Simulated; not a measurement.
# YN (model cell, started as CsCl type): a soft mode frozen in

Aim: this structure of YN (model cell, started as CsCl type) is to be tested for unstable modes, and one is followed downhill.

Method: DFT LDA, scalar-relativistic, plane waves, PAW.

The structure was built from a prototype and need not be the compound's stable phase.

## Step 1: Starting point

The structure is cubic, space group Pm-3m (No. 221). Conventional cell: a = 2.932 Å, b = 2.932 Å, c = 2.932 Å, α = 90.00°, β = 90.00°, γ = 90.00°. Nearest to Y lie 8 N at 2.54 Å. Nearest to N lie 8 Y at 2.54 Å. Farther neighbours and most contacts between anions are not listed.

## Step 2: Response at finite wavevector

The cell comes from relaxations at this level that are not shown. Stability and thermal properties need the whole zone. Linear response on a 4×4×4 q mesh gives force constants as far as a supercell of that size would.

input.yaml reads:

```yaml
crystal:
  lattice:
    - [2.9320316301, 0.0, 0.0]
    - [0.0, 2.9320316301, 0.0]
    - [0.0, 0.0, 2.9320316301]
  atoms:
    - { symbol: "Y", position: [0.0, 0.0, 0.0] }
    - { symbol: "N", position: [0.5, 0.5, 0.5] }
kpoints:
  mp_grid: { grid: [12, 12, 12] }
hamiltonian:
  xc: lda
scf:
  occupations: { method: methfessel_paxton, width: 0.15 }
output:
  eigenvalues: true
phonons:
  method: dfpt
  qmesh: [4, 4, 4]
  temperatures: { t_max: 1000, t_step: 50 }
  qpath:
    path:
      - [[0.0, 0.0, 0.0], [0.0, 0.5, 0.0], [0.5, 0.5, 0.0], [0.0, 0.0, 0.0], [0.5, 0.5, 0.5], [0.0, 0.5, 0.0]]
      - [[0.5, 0.5, 0.5], [0.5, 0.5, 0.0]]
    npoints: 10
```

The run is started by

```console
$ dft run input.yaml --threads 4 --pin off --max-ram 7168MiB --backend cpu --events-out ev --progress --plain --runs-dir out
```

Numbers of over 12 decimals in the logs are rounded to 6 here.

Output:

```text
Engine: dft, x86_64-unknown-linux-gnu
Pseudopotentials: kind: paw
Pseudopotential: Y, paw, valence charge 11, recommended cutoff 420 eV (normal), Y.paw
Pseudopotential: N, paw, valence charge 5, recommended cutoff 420 eV (normal), N.paw
Functional definition: SPW92
  exchange = slater_x
  correlation = pw_c
Crystal: 2 atoms, lattice volume = 25.206 Å³
Basis set: ecut = 420 eV, 485 PW (Γ), exchange–correlation on 40×40×40 points (8 copies of the dense FFT grid, shifted against one another)
Bands: 12, of which v1, the nominal top of the filled ones, is band 8 counted from 1 (7 counted from 0)
Symmetry: 48 space group operations
k-points: 84 of 1728
Non-local potential: Y, projectors of the file, l = 0: 3, l = 1: 2, l = 2: 2, l = 3: 1
Non-local potential: N, projectors of the file, l = 0: 2, l = 1: 2, l = 2: 1
PAW form: soft (Blöchl's): semilocal exchange-correlation on the pseudo side does not see the compensation charge
PAW frozen core: Y, regenerated for the run's functional, and the local potential with it (the file was generated under x = pbe(κ = 0.804, μ = 0.219515), c = pbe(β = 0.066725))
PAW frozen core: N, regenerated for the run's functional, and the local potential with it (the file was generated under x = pbe(κ = 0.804, μ = 0.219515), c = pbe(β = 0.066725))
PAW one-centre angular grid: Y, 590 points (default); XC on 64 Gauss nodes
PAW one-centre angular grid: N, 110 points (default); XC on 64 Gauss nodes
Initial density: superposition of atomic densities (neutral atoms: chi_scale 0, normalization atom), corrected by the library's trained network
Initial wavefunctions: pseudopotential atomic-orbital guess
Functional: x = slater, c = lda
SCF iter   1: F=—  HF=-4121.465863 eV  |F-HF|=—  |Δ(HF+E_count)|=         —  Δρ=8.30e-3  dr2=9.59e-3  ethr=1.77e-3  ⟨swp⟩=5.0  Hψ=5231  notcnv=0
preconditioner: auto → none  [metal: Δε(μ)=0.030 eV  Ē_g=16.872 eV  σ=0.150 eV  W_gap=0.17  n_scr=6 (ndim 8)  ℏωp=27.7 eV  f_vac=0.000  D(μ)=0.38/eV (n_scr^D=0)  sad-step TF]
SCF iter   2: F=—  HF=-4121.464048 eV  |F-HF|=—  |Δ(HF+E_count)|=   1.82e-3  S|Δr|=    0.00e0  Δρ=4.73e-3  dr2=3.28e-3  ethr=5.99e-5  ⟨swp⟩=1.0  Hψ=1685  notcnv=0
SCF iter   3: F=—  HF=-4121.463344 eV  |F-HF|=—  |Δ(HF+E_count)|=   7.04e-4  S|Δr|=    0.00e0  Δρ=4.95e-4  dr2=6.05e-5  ethr=2.05e-5  ⟨swp⟩=2.1  Hψ=1248  notcnv=0
SCF iter   4: F=—  HF=-4121.463325 eV  |F-HF|=—  |Δ(HF+E_count)|=   1.89e-5  S|Δr|=    0.00e0  Δρ=1.40e-4  dr2=3.77e-6  ethr=3.78e-7  ⟨swp⟩=2.5  Hψ=1696  notcnv=0
SCF iter   5: F=—  HF=-4121.463324 eV  |F-HF|=—  |Δ(HF+E_count)|=   2.08e-7  S|Δr|=    0.00e0  Δρ=2.77e-5  dr2=1.92e-7  ethr=2.36e-8  ⟨swp⟩=2.0  Hψ=1632  notcnv=0
SCF iter   6: F=—  HF=-4121.463325 eV  |F-HF|=—  |Δ(HF+E_count)|=   4.70e-7  S|Δr|=    0.00e0  Δρ=6.53e-6  dr2=1.05e-8  ethr=1.20e-9  ⟨swp⟩=2.4  Hψ=1578  notcnv=0
SCF iter   7: F=—  HF=-4121.463325 eV  |F-HF|=—  |Δ(HF+E_count)|=   2.16e-9  S|Δr|=    0.00e0  Δρ=1.48e-6  dr2=4.75e-10  ethr=6.55e-11  ⟨swp⟩=1.9  Hψ=1153  notcnv=0
SCF iter   8: F=-4121.463325 eV  HF=-4121.463325 eV  |F-HF|=1.82e-12  |Δ(HF+E_count)|=  9.19e-11  S|Δr|=    0.00e0  Δρ=7.17e-8  dr2=9.48e-13  ethr=1.00e-12  ⟨swp⟩=4.2  Hψ=4432  notcnv=0
SCF 1 converged in 8 iterations: F = -4121.463325 eV  dr2 = 9.48e-13
  greatest PAW one-centre occupation: 0.992 electrons in one spin orbital (limit 2), on the Y atom at site 0 (counted from 0), in its partial waves of l = 0
Initial density: read from a saved state, or passed on in memory by an earlier SCF of this step, an earlier step, the calling program or the single point that the run made first
iter 1 solved again at ethr=1.64e-7 eV; its pass at ethr=3.10e-3 eV (dr2=2.62e-5 eV) is discarded
SCF iter   1: F=—  HF=-4121.463326 eV  |F-HF|=—  |Δ(HF+E_count)|=         —  Δρ=4.51e-7  dr2=2.02e-11  ethr=1.64e-7  ⟨swp⟩=2.8  Hψ=7946  notcnv=0
eigensolver tolerance schedule: the retry pair's looser diagonalisation over-reported the residual by 1299952.02 of it (diagonalisation noise at an unbounded share of the residual, at the tolerance the schedule requests for it); recorded, not acted on — ethr = c·dr2/N_el stays at c = 1.0e-1
preconditioner: auto → none  [metal: Δε(μ)=0.005 eV  Ē_g=16.884 eV  σ=0.150 eV  W_gap=0.03  n_scr=6 (ndim 8)  ℏωp=27.7 eV  f_vac=0.000  D(μ)=0.37/eV (n_scr^D=0)]
SCF iter   2: F=—  HF=-4121.463325 eV  |F-HF|=—  |Δ(HF+E_count)|=   9.29e-7  S|Δr|=    0.00e0  Δρ=2.52e-7  dr2=7.15e-12  ethr=1.00e-12  ⟨swp⟩=2.0  Hψ=4447  notcnv=0
SCF iter   3: F=-4121.463325 eV  HF=-4121.463325 eV  |F-HF|=0.00e0  |Δ(HF+E_count)|=    0.00e0  S|Δr|=    0.00e0  Δρ=1.51e-7  dr2=2.36e-12  ethr=1.00e-12  ⟨swp⟩=1.0  Hψ=2352  notcnv=0
SCF 2 converged in 3 iterations: F = -4121.463325 eV  dr2 = 2.36e-12
phonons: the bands overlap, so this run is a metal and interpolates without the dipole-dipole term. If the crystal is really an insulator or semiconductor, its LO-TO splitting is missing
NSCF: frozen V_eff on 84 k-points
NSCF: frozen V_eff on 196 k-points
DFPT response loops at q = (0, 0, 0) (fractional): preconditioner auto → Kerker (q_TF=auto, 2.529 Å⁻¹) (partly filled bands, converged f_vac=0.000); β = 1.00, the filter's whole step (`scf.mixing.beta` (0.50) is not read by the response loops under this deck's `scf.mixing.preconditioner`; to damp them name `kerker` or `kerker_dos`, under which they read `scf.mixing.beta`, and type it under 1.00, their step now; both keys bind the ground state too); Broyden in place of MSR1
NSCF: frozen V_eff on 1176 k-points
DFPT response loops at q = (0, 0, 0.25) (fractional): mixed as the last ones told, above
NSCF: frozen V_eff on 686 k-points
DFPT response loops at q = (0, 0, -0.5) (fractional): mixed as the last ones told, above
NSCF: frozen V_eff on 2016 k-points
DFPT response loops at q = (0, 0.25, 0.25) (fractional): mixed as the last ones told, above
NSCF: frozen V_eff on 1176 k-points
DFPT response loops at q = (0, 0.25, -0.5) (fractional): mixed as the last ones told, above
NSCF: frozen V_eff on 686 k-points
DFPT response loops at q = (0, -0.5, -0.5) (fractional): mixed as the last ones told, above
NSCF: frozen V_eff on 1872 k-points
DFPT response loops at q = (0.25, 0.25, 0.25) (fractional): mixed as the last ones told, above
NSCF: frozen V_eff on 2016 k-points
DFPT response loops at q = (0.25, 0.25, -0.5) (fractional): mixed as the last ones told, above
NSCF: frozen V_eff on 1176 k-points
DFPT response loops at q = (0.25, -0.5, -0.5) (fractional): mixed as the last ones told, above
NSCF: frozen V_eff on 392 k-points
DFPT response loops at q = (-0.5, -0.5, -0.5) (fractional): mixed as the last ones told, above
SCF converged after 8 iterations
Stability not checked: this state was not tested for a lower state beside it, because cold or Methfessel-Paxton smearing, or corrected tetrahedra, fill the levels in a way that the test cannot read (fill_not_monotonic; see scf.lower_state_search)
Free energy (F): -4121.463325 eV
Harris-Foulkes:  -4121.463325 eV  (|F-HF|=1.82e-12)
Internal energy: -4121.463272 eV  (E = F + TS)
E sigma→0 (E₀):  -4121.463312 eV
Entropy (-TS):   -0.000053 eV (-0.027 meV/atom)
Fermi energy:    14.724439 eV
--- Per-component energies (eV) ---
  E_band       = -17.701175
  E_kinetic    = 439.657158
  E_local      = -500.826042  (includes V_loc(G=0)·N_el)
  E_nonlocal   = 100.569035
  E_hartree    = 148.808817
  E_xc         = -234.220980
  E_vxc        = -278.526779  (∫ρ·V_xc dr)
  E_paw        = -2842.036863  (= ΣΔE_a)
  E_vpaw       = -76.192249  (= ΣTr[D̂ρ^β])
  E_aug_tail   = 0.000090  (compensation charges beyond the density's cutoff)
  E_ewald      = -1233.824115
  E_core_change = 0.409630  (= ΣΔE_core)
  E_smearing   = -0.000053  (= −TS)
  E_closure    = -0.000000  (closes the sum)
  Σ components = -4121.463325   (vs F -4121.463325, Δ=0.00e0)
--- Band table (eV; the first three rows and the last of 84) ---
  k-point 0: bands = [... 4 lower, 1.0711, 13.9034, 13.9034, 14.8219, 14.8219, 14.8219, 20.4088, 22.1621]
  k-point 1: bands = [... 4 lower, 1.2081, 13.5485, 13.9680, 14.7242, 14.7242, 15.1345, 20.7595, 22.1579]
  k-point 2: bands = [... 4 lower, 1.5707, 12.6574, 14.1523, 14.4586, 14.4586, 16.0851, 21.5890, 22.1733]
  k-point 83: bands = [... 4 lower, 3.4789, 9.6366, 9.6366, 9.6366, 23.0535, 23.0535, 23.0535, 25.0319]
--- Phonons (Γ-DFPT): 2 representative perturbations + reference (Σ response iterations 5) ---
  ASR residual: 7.026e-5 → 0.000e0 eV/Å²; symmetrization residual: 9.933e-7 eV/Å²
  ASR residual per site (eV/Å²): 7.03e-5 2.49e-5
  Γ frequencies (cm⁻¹): -213.59 -213.59 -213.59 0.00 0.00 0.00
--- Phonons (arbitrary-q DFPT): 10 irreducible q on the 4×4×4 mesh ---
  q = [0.0000, 0.0000, 0.0000] (star 1, of the zone-centre solve; hermiticity 9.79e-7, symmetrization 1.01e-12): -213.59 -213.59 -213.59 -0.00 0.00 0.00
  q = [0.0000, 0.0000, 0.2500] (star 6, 4 solved perturbations in 1848 linear systems a pass and spin channel, the states on 588 of 1728 k-point pairs; hermiticity 1.31e-7, symmetrization 4.21e-14): -158.02 -158.02 60.10 60.10 196.07 452.44
  q = [0.0000, 0.0000, -0.5000] (star 3, 4 solved perturbations in 1078 linear systems a pass and spin channel, the states on 343 of 1728 k-point pairs; hermiticity 8.00e-9, symmetrization 2.13e-9): -153.92 -153.92 182.40 182.40 275.18 551.55
  q = [0.0000, 0.2500, 0.2500] (star 12, 4 solved perturbations in 3108 linear systems a pass and spin channel, the states on 1008 of 1728 k-point pairs; hermiticity 1.14e-7, symmetrization 5.69e-14): -145.81 -84.38 162.82 167.05 341.94 470.47
  q = [0.0000, 0.2500, -0.5000] (star 12, 6 solved perturbations on 588 of 1728 k-point pairs; hermiticity 9.40e-8, symmetrization 1.76e-9): -162.99 -124.14 138.92 244.44 369.62 502.76
  q = [0.0000, -0.5000, -0.5000] (star 3, 4 solved perturbations in 1078 linear systems a pass and spin channel, the states on 343 of 1728 k-point pairs; hermiticity 4.32e-8, symmetrization 1.28e-11): -271.34 -171.66 232.73 232.73 436.40 436.40
  q = [0.2500, 0.2500, 0.2500] (star 8, 2 solved perturbations on 936 of 1728 k-point pairs; hermiticity 7.03e-8, symmetrization 7.17e-14): 131.48 144.67 144.67 363.50 363.50 432.28
  q = [0.2500, 0.2500, -0.5000] (star 12, 4 solved perturbations in 3108 linear systems a pass and spin channel, the states on 1008 of 1728 k-point pairs; hermiticity 6.16e-8, symmetrization 1.84e-8): 117.90 124.03 224.96 327.40 384.61 475.93
  q = [0.2500, -0.5000, -0.5000] (star 6, 4 solved perturbations in 1848 linear systems a pass and spin channel, the states on 588 of 1728 k-point pairs; hermiticity 2.62e-8, symmetrization 1.20e-8): 100.24 216.86 216.86 339.90 445.55 445.55
  q = [-0.5000, -0.5000, -0.5000] (star 1, 2 solved perturbations on 196 of 1728 k-point pairs; hermiticity 1.03e-9, symmetrization 5.13e-10): 201.99 201.99 201.99 458.18 458.18 458.18
  sum rule: each row above includes the acoustic sum rule's correction from the zone centre's row sums; it moved no ω² by more than (0.70 cm⁻¹)²
  mesh force constants: q→R imaginary residual 6.56e-19; ASR residual 7.026e-5 → 0.000e0 eV/Å²; symmetrization residual 7.994e-15 eV/Å²
  interpolated dispersion: 62 rows × 6 modes
  density of states and harmonic sums: on the 24×24×24 q-mesh, interpolated from the force constants of a 4×4×4 supercell (no non-analytic term)
  largest difference from the sums on the solved wave vectors: F 9.07e-3 eV, S 8.95e-6 and C_V 2.43e-6 eV/K
  zero-point energy: 0.082490 eV/cell   skipped modes (ω ≤ 0): 589, of them read as no rigid motion or as one in doubt: 586 (1.219e0 modes/cell left out, lowest -271.34 cm⁻¹)   left out of the sums: 2.03e-1 of the cell's modes: C_V's classical limit lies that fraction below 3 k_B per atom; for a crystal, a wire or a layer, F and S can be off by more, and a phonons.interpolated_qmesh denser along its periods is the remedy for the sampling
```

Elapsed: 1.7 min, on 4 threads of Intel Xeon Platinum 8259CL at 2.50GHz (Skylake/Cascade Lake), shared host; peak memory 1.1 GiB; 6.3 min of CPU time.

The column dr2 measures how far the density is from self-consistency, as an energy; F and HF (Harris–Foulkes) agree once it is small.

This step gave:

* volume per atom: 12.60 Å³
* gap on the k-mesh: 0 eV
* sum-rule residual before enforcement: 7.03e-5 eV/Å²
* lowest frequency on the path: -271.3 cm⁻¹
* point group: m-3m
* highest frequency on the path or at a solved wavevector: 551.5 cm⁻¹
* highest optical mode at the zone centre (no LO-TO term): -213.6 cm⁻¹
* lowest optical zone-centre mode: -213.6 cm⁻¹
* lowest mode on the q mesh (acoustic modes at Γ apart): -271.3 cm⁻¹

Frequencies (cm⁻¹) solved at each irreducible wavevector; negative means imaginary. Frequencies by wavevector, by row:

| q in reciprocal lattice units | star | mode 1 | mode 2 | mode 3 | mode 4 | mode 5 | mode 6 |
| --- | --- | --- | --- | --- | --- | --- | --- |
| 0 0 0 | 1 | -213.6 | -213.6 | -213.6 | 0 | 0 | 0 |
| 0 0 0.25 | 6 | -158 | -158 | 60.1 | 60.1 | 196.1 | 452.4 |
| 0 0 -0.5 | 3 | -153.9 | -153.9 | 182.4 | 182.4 | 275.2 | 551.5 |
| 0 0.25 0.25 | 12 | -145.8 | -84.4 | 162.8 | 167.1 | 341.9 | 470.5 |
| 0 0.25 -0.5 | 12 | -163 | -124.1 | 138.9 | 244.4 | 369.6 | 502.8 |
| 0 -0.5 -0.5 | 3 | -271.3 | -171.7 | 232.7 | 232.7 | 436.4 | 436.4 |
| 0.25 0.25 0.25 | 8 | 131.5 | 144.7 | 144.7 | 363.5 | 363.5 | 432.3 |
| 0.25 0.25 -0.5 | 12 | 117.9 | 124 | 225 | 327.4 | 384.6 | 475.9 |
| 0.25 -0.5 -0.5 | 6 | 100.2 | 216.9 | 216.9 | 339.9 | 445.6 | 445.6 |
| -0.5 -0.5 -0.5 | 1 | 202 | 202 | 202 | 458.2 | 458.2 | 458.2 |

Interpolated from a 4×4×4 q mesh. Phonon branches along the path, in cm⁻¹:

| point | branch 1 | branch 2 | branch 3 | branch 4 | branch 5 | branch 6 |
| --- | --- | --- | --- | --- | --- | --- |
| Γ | -214 | -214 | -214 | 0 | 0 | 0 |
| halfway | -158 | -158 | 60 | 60 | 196 | 452 |
| X | -154 | -154 | 182 | 182 | 275 | 552 |
| halfway | -163 | -124 | 139 | 244 | 370 | 503 |
| M | -271 | -172 | 233 | 233 | 436 | 436 |
| halfway | -146 | -84 | 163 | 167 | 342 | 470 |
| Γ | -214 | -214 | -214 | 0 | 0 | 0 |
| halfway | 132 | 145 | 145 | 364 | 364 | 432 |
| R | 202 | 202 | 202 | 458 | 458 | 458 |
| halfway | 118 | 124 | 225 | 327 | 385 | 476 |
| X | -154 | -154 | 182 | 182 | 275 | 552 |
| jump to R | 202 | 202 | 202 | 458 | 458 | 458 |
| halfway | 100 | 217 | 217 | 340 | 446 | 446 |
| M | -271 | -172 | 233 | 233 | 436 | 436 |

The phonon branches as a text plot (rows in cm⁻¹):

```
    534 |     ******                                  ****
    500 |    *      *      **                        *
    466 |   *        **  **  *              *********     ***
    432 |            *****    *        ******    ***       * ****
    397 |           *     *              **       * *       *
    363 |                  **        ** *          *
    329 |          *         * *                    **       *
    294 |  *      *           *        *             **
    260 |     ******                                   ***
    226 |    *      *******    *    ***           **** *    *****
    192 |   *  ***  **    ***   *          ********   ******
    157 | *   *              *          ***        *       **
    123 |  * *    *           * *   *  **           *         *
     89 |          *           *       *                     *
     54 |*  *                  *** * **              *
     20 | *        *               **
    -14 |*                       **
    -48 | **                    *
    -83 |         *          ***                      *
   -117 |                  **   *  **                  *      *
   -151 |   **********   ******* *                      **     **
   -186 |***        * *** *     ** *                           *
   -220 |*           *   *       **
   -254 |             ***                                       *
         Γ      X      M          Γ            R        X|R     M
```

Symmetry leaves 10 wavevectors to solve. The lowest mode among them, the acoustic zeros apart, lies at q = (0, -0.5, -0.5) and is imaginary, 271.3i cm⁻¹, so the energy falls along it.

## Step 3: The mode frozen in, largest atomic shift 0 Å

The mode followed lies at q = (0, -0.5, -0.5) with frequency 271.3i cm⁻¹, the softest among the wavevectors solved. At small amplitude the distorted cell has space group no. 129 by a symmetry search on the positions. The undistorted cell that holds it gives the zero of energy on the same k mesh.

System of this step: YN (model cell, started as CsCl type). Symmetry: Pm-3m, No. 221, cubic system. The conventional cell has a = 2.932 Å, b = 2.932 Å, c = 2.932 Å, α = 90.00°, β = 90.00°, γ = 90.00°. Nearest to Y lie 8 N at 2.54 Å. N has 8 Y at 2.54 Å nearest. Farther neighbours and most contacts between anions are not listed.

input.yaml reads:

```yaml
crystal:
  lattice:
    - [-2.9320316301, 0.0, 0.0]
    - [0.0, -2.9320316301, -2.9320316301]
    - [0.0, -2.9320316301, 2.9320316301]
  atoms:
    - { symbol: "Y", position: [0.0, 0.0, 0.0] }
    - { symbol: "Y", position: [0.0, 0.5, 0.5] }
    - { symbol: "N", position: [0.5, 0.0, 0.5] }
    - { symbol: "N", position: [0.5, 0.5, 0.0] }
kpoints:
  mp_grid: { grid: [12, 10, 10] }
hamiltonian:
  xc: lda
scf:
  occupations: { method: methfessel_paxton, width: 0.15 }
output:
  forces: true
  stress: true
  eigenvalues: true
```

Output:

```text
[...]
Crystal: 4 atoms, lattice volume = 50.412 Å³
Basis set: ecut = 420 eV, 985 PW (Γ)
Bands: 20, of which v1, the nominal top of the filled ones, is band 16 counted from 1 (15 counted from 0)
Symmetry: 32 space group operations
[...]
k-points: 147 of 1200
[...]
--- Band table (eV; the first three rows and the last of 147) ---
  k-point 0: bands = [... 12 lower, 13.9035, 13.9050, 14.8187, 14.8187, 14.8206, 15.1075, 15.4987, 18.2197]
  k-point 1: bands = [... 12 lower, 13.7610, 13.8399, 14.6941, 14.7518, 14.9779, 15.0967, 15.6649, 18.3689]
  k-point 2: bands = [... 12 lower, 13.3903, 13.5266, 14.5784, 14.6916, 14.7339, 15.7288, 15.9837, 18.7665]
  k-point 146: bands = [... 12 lower, 12.5622, 12.5622, 15.1055, 15.1055, 15.4977, 15.4977, 18.2200, 18.2200]
[key lines of the parts left out:]
SCF converged after 6 iterations
Free energy (F): -8242.926612 eV
Fermi energy:    14.725057 eV
P = ⅓ Tr σ = -0.0165 GPa (-0.165 kbar)
```

Elapsed: 1.9 s, on 4 threads; peak memory 0.47 GiB.

Numbers from this step:

* pressure: -0.01645 GPa
* energy from the undistorted cell: 0 meV/atom

The run ends at a pressure of -0.02 GPa.

## Step 4: The mode frozen in, largest atomic shift 0.32 Å

The atoms are moved along the unstable eigenvector, the largest shift by 0.32 Å, with the cell fixed.

input.yaml, the sections that differ from step 3:

```yaml
crystal:
  lattice:
    - [-2.9320316301, 0.0, 0.0]
    - [0.0, -2.9320316301, -2.9320316301]
    - [0.0, -2.9320316301, 2.9320316301]
  atoms:
    - { symbol: "Y", position: [0.0, 0.0, 0.0] }
    - { symbol: "Y", position: [0.0, 0.5, 0.5] }
    - { symbol: "N", position: [0.609139341, 0.0, 0.5] }
    - { symbol: "N", position: [0.390860659, 0.5, 0.0] }
# kpoints, hamiltonian, scf, output: as in step 3
```

Output:

```text
[...]
Crystal: 4 atoms, lattice volume = 50.412 Å³
Basis set: ecut = 420 eV, 985 PW (Γ)
Bands: 20, of which v1, the nominal top of the filled ones, is band 16 counted from 1 (15 counted from 0)
Symmetry: 16 space group operations
[...]
k-points: 147 of 1200
[...]
--- Band table (eV; the first three rows and the last of 147) ---
  k-point 0: bands = [... 12 lower, 12.6832, 13.9369, 14.1589, 14.1589, 14.6716, 15.5245, 16.8716, 19.0005]
  k-point 1: bands = [... 12 lower, 12.6912, 13.6045, 14.0128, 14.6439, 14.6812, 15.6574, 16.7212, 19.0356]
  k-point 2: bands = [... 12 lower, 12.7141, 13.3065, 13.7804, 14.6674, 15.3896, 15.8976, 16.3994, 19.1558]
  k-point 146: bands = [... 12 lower, 12.4651, 12.4651, 13.5101, 13.5101, 17.1533, 17.1533, 18.2512, 18.2512]
[key lines of the parts left out:]
SCF converged after 6 iterations
Free energy (F): -8243.106897 eV
Fermi energy:    14.640489 eV
P = ⅓ Tr σ = 6.4983 GPa (64.983 kbar)
```

Run time: 1.9 s. Hardware: 4 threads; peak memory 0.45 GiB.

Numbers from this step:

| Quantity | Value |
| --- | --- |
| pressure | 6.498 GPa |
| energy from the undistorted cell | -45.08 meV/atom |

The energy, extrapolated to zero smearing, is -45.08 meV/atom against the undistorted cell.

The run ends at a pressure of 6.50 GPa, with forces up to 0.083 eV/Å.

(Continued in part 2 of 2.)

[Logs are printed without paths, hosts, clocks, repeated set-up lines and the standing remarks that a program may print on its own settings, such as how far it seeks lower states.]

[Hosts, paths, dates, database ids (printed as entryN), source tags and the programs' standing remarks are cut or masked in the printed files.]
